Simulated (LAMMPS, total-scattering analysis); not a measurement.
# Bridging oxygens, network connectivity and Qⁿ classes in the glass 95 GeO₂ – 4 ZrO₂ – 1 NiO

How firmly a glass network is linked bears on its viscosity when molten and on its resistance to chemical attack. For a germanate with a little zirconia and nickel oxide, how much of this linkage follows from the composition alone, and does a melt-quench simulation bear the counting out? The first attempt below contains an error, which is found and corrected further on.

## A first count

Germanium is taken as the only network former, each atom bonded to four oxygens. Zirconium and nickel are treated as modifiers, whose bonds to oxygen are not counted. An oxygen is bridging if it joins two germanium atoms and non-bridging if it is bonded to one. A tetrahedron with $n$ bridging corners belongs to class $Q^n$.

| quantity | symbol | value | unit | origin |
| --- | --- | --- | --- | --- |
| atoms of Ge in the cell | $N_{Ge}$ | 190 | – | from the composition of the simulated cell |
| atoms of O in the cell | $N_{O}$ | 400 | – | from the composition of the simulated cell |
| share of free oxygens | $f_0$ | 0 | % | computed [1] |
| share of oxygens with three formers | $f_3$ | 1.1 | % | computed [1] |

[1] Computed: LAMMPS, classical molecular dynamics, Morse and Coulomb pair potential with partial charges (Pedone and co-workers, 2006).

The number of formers is

$$T=N_{Ge}=190.$$

In pure GeO₂ there are two oxygens to each germanium, and all of them bridge. The oxygens beyond that ratio came in with the modifier oxides, so each is counted as one non-bridging oxygen:

$$N_{NBO}=N_O-2T=400-2\times190=20.00.$$

The number per tetrahedron is then

$$\frac{N_{NBO}}{T}=\frac{20.00}{190}=0.105.$$

## A check on chains

The same rule can be tried on a metasilicate, which has three oxygens to each silicon and is built of chains. It gives $3-2=1$ non-bridging oxygen per tetrahedron and leaves two bridging ones. But a bridging oxygen fills a corner of two tetrahedra, so these three oxygens would fill $1+2\times2=5$ corners where only four exist. A tetrahedron in a chain in fact has two bridging and two non-bridging corners. The rule gives half the right number.

The fault lies in what an added oxygen does. It enters a bridge Ge–O–Ge and opens it, and each germanium then holds an oxygen of its own. The added oxygen is non-bridging, and so is the one that used to bridge.

## The count from the bonds

Counting oxygens and former–oxygen bonds separately avoids the trap:

$$N_{BO}+N_{NBO}=N_O,\qquad 2N_{BO}+N_{NBO}=4T.$$

Eliminating $N_{BO}$ gives

$$N_{NBO}=2N_O-4T=2\times400-4\times190=40.00.$$

This replaces the first count of 20.00, which was half the right value. For the metasilicate the same formula gives $2\times3-4=2$ per tetrahedron, as it should. In the glass, $400-40.00=360.0$ oxygens bridge. The non-bridging share is

$$f_{NBO}=100\times\frac{40.00}{400}=10.0\ \%,$$

and the number per tetrahedron is

$$\frac{N_{NBO}}{T}=\frac{40.00}{190}=0.211.$$

The mean number of bridges per tetrahedron follows:

$$\bar n=4-0.211=3.79.$$

These values belong to the simulated cell, which is slightly richer in oxygen than the nominal formula. For 190 Ge the formula has 8 ZrO₂ and 2 NiO, hence 18 oxygens beyond the 2:1 ratio, where the cell has 20. The nominal glass would have 36 non-bridging oxygens, about 9 % of the total.

## Spreading the bridges over the tetrahedra

The mean does not fix the classes. If every corner bridges independently, its probability of doing so is

$$p=\frac{\bar n}{4}=\frac{3.79}{4}=0.948,$$

and the binomial law gives

$$Q^4_{rand}=100\,p^4=100\times0.948^4=80.8\ \%.$$

If the non-bridging oxygens avoid one another as far as possible, only $Q^3$ and $Q^4$ occur, and the mean fixes their shares:

$$Q^4_{bin}=100(\bar n-3)=100\times(3.79-3)=79.0\ \%.$$

## Rigidity

An atom with $r\ge2$ bonds carries $r/2$ stretching and $2r-3$ angular constraints: 7 for germanium and 2 for a bridging oxygen. A non-bridging oxygen has only half a stretching constraint. Per network atom, with the modifier ions left out,

$$n_c=\frac{7T+2N_{BO}+N_{NBO}/2}{T+N_O}
=\frac{7\times190+2\times360.0+40.00/2}{190+400}=3.51.$$

This lies above the rigidity threshold of three, but the verdict depends on the angle at the bridging oxygen being a real constraint. That angle varies widely in tetrahedral glasses. Dropping it removes about 0.6 and leaves the network close to the threshold.

## Allowing for other oxygens

Some oxygens may have no former ($N_0$) or three formers ($N_3$, triclusters). The two balances then give

$$N_1+2N_0-N_3=2N_O-4T.$$

As shares of all oxygens, with $f_0$ and $f_3$ taken from the simulation,

$$f_1'=f_{NBO}-2f_0+f_3=10.0-2\times0+1.1=11.1\ \%.$$

| step | symbol | value | unit |
| --- | --- | --- | --- |
| network formers | $T$ | 190.0 | – |
| non-bridging oxygens | $N_{NBO}$ | 40.00 | – |
| share of the oxygens that are non-bridging | $f_{NBO}$ | 10.0 | % |
| non-bridging oxygens a tetrahedron | $NBO/T$ | 0.211 | – |
| mean number of bridges a tetrahedron | $\bar n$ | 3.79 | – |
| probability that a corner bridges | $p$ | 0.948 | – |
| share of Q4, random model | $Q^4_{rand}$ | 80.8 | % |
| share of Q4, two-class model | $Q^4_{bin}$ | 79.0 | % |
| constraints an atom of the network (formers and oxygens): 7 a tetrahedral atom, 2 a bridging, ½ a non-bridging oxygen | $n_c$ | 3.51 | – |
| non-bridging share allowed for free oxygens and triclusters | $f_1'$ | 11.1 | % |

## Against the simulated glass

The reference is a classical molecular-dynamics melt-quench with a fitted pair potential, not an electronic-structure calculation or a measurement. Its bonds are counted by distance, with cutoffs at the first minimum of each pair function.

Oxygens by number of formers bound, simulated glass (computed: LAMMPS, classical molecular dynamics, Morse and Coulomb pair potential with partial charges (Pedone and co-workers, 2006)):

| formers bound | share (%) |
| --- | --- |
| 0 | 0 |
| 1 | 10.2 |
| 2 | 88.7 |
| 3 or more | 1.10 |

Qⁿ classes over all tetrahedra, simulated glass (computed: LAMMPS, classical molecular dynamics, Morse and Coulomb pair potential with partial charges (Pedone and co-workers, 2006)):

| n | share (%) |
| --- | --- |
| 0 | 0 |
| 1 | 0 |
| 2 | 1.70 |
| 3 | 18.6 |
| 4 | 79.7 |

| quantity | this estimate | held against | unit | estimate less reference |
| --- | --- | --- | --- | --- |
| share of non-bridging oxygens | 10.0 | 10.2 (a) | % | −0.20 |
| the same with free oxygens and triclusters counted | 11.1 | 10.2 (a) | % | +0.90 |
| mean number of bridges | 3.79 | 3.78 (a) | – | +0.010 |
| share of Q4, random model | 80.8 | 79.7 (a) | % | +1.1 |
| share of Q4, two-class model | 79.0 | 79.7 (a) | % | −0.70 |

(a) Full calculation, as in [1].

The mean number of bridges agrees within rounding. The plain count of non-bridging oxygens differs from the simulation by about one atom in the cell, yet allowing for triclusters makes the agreement worse. The bond balance shows why. If germanium has a mean coordination $z$, the term $4T$ becomes $zT$, and every bond beyond four per germanium removes one non-bridging oxygen. The gap of 0.90 % of 400 oxygens therefore means a net excess of about four bonds. The simulation does show this: about 2 % of its germanium atoms have a fifth neighbour. Triclusters raise the non-bridging share and the extra bonds lower it by nearly as much, so the close hit of the plain count is a cancellation.

The $Q^4$ share cannot separate the two models: one tetrahedron is about 0.5 % of the total, and the misses amount to one or two tetrahedra. The $Q^2$ share says more. Strict avoidance allows none, while the binomial term $6p^2(1-p)^2$ gives roughly 1.5 %, close to the simulated 1.70 %. Complete avoidance is thus ruled out for this simulated glass, though some three tetrahedra are too few to establish a fully random spread.

## What this says of the glass

Counting gives a network in which nine oxygens in ten bridge and about four tetrahedra in five are linked at every corner, most of the others at three. The simulation bears this out because its germanium stays almost entirely four-coordinated.

In real germanates that is the assumption most open to doubt. Germanium is known to take five or six oxygen neighbours when alkali oxide is added, and the same response here would use up added oxygen without breaking bridges. Without triclusters or free oxygens, 40 extra bonds, a mean coordination of only about 4.2, would remove every non-bridging oxygen. Composition alone cannot exclude this, and a fitted pair potential does not settle it; a measurement of the germanium coordination would.

The label "non-bridging" also understates the linkage. Most of the added oxygen comes with zirconium, which binds oxygen strongly and acts in part as a former. In the simulation roughly nine in ten of the oxygens counted as non-bridging are also bonded to zirconium, so the simulated glass is more tightly connected than its $Q^n$ classes suggest.

Measured cost of a run of the study that this comes from (LAMMPS, dynamics of 30112 steps in all, Zr9Ni2Ge190O400, 601 atoms): 1.8 min on 1 thread of Intel Xeon Platinum 8488C (Sapphire Rapids), shared host.
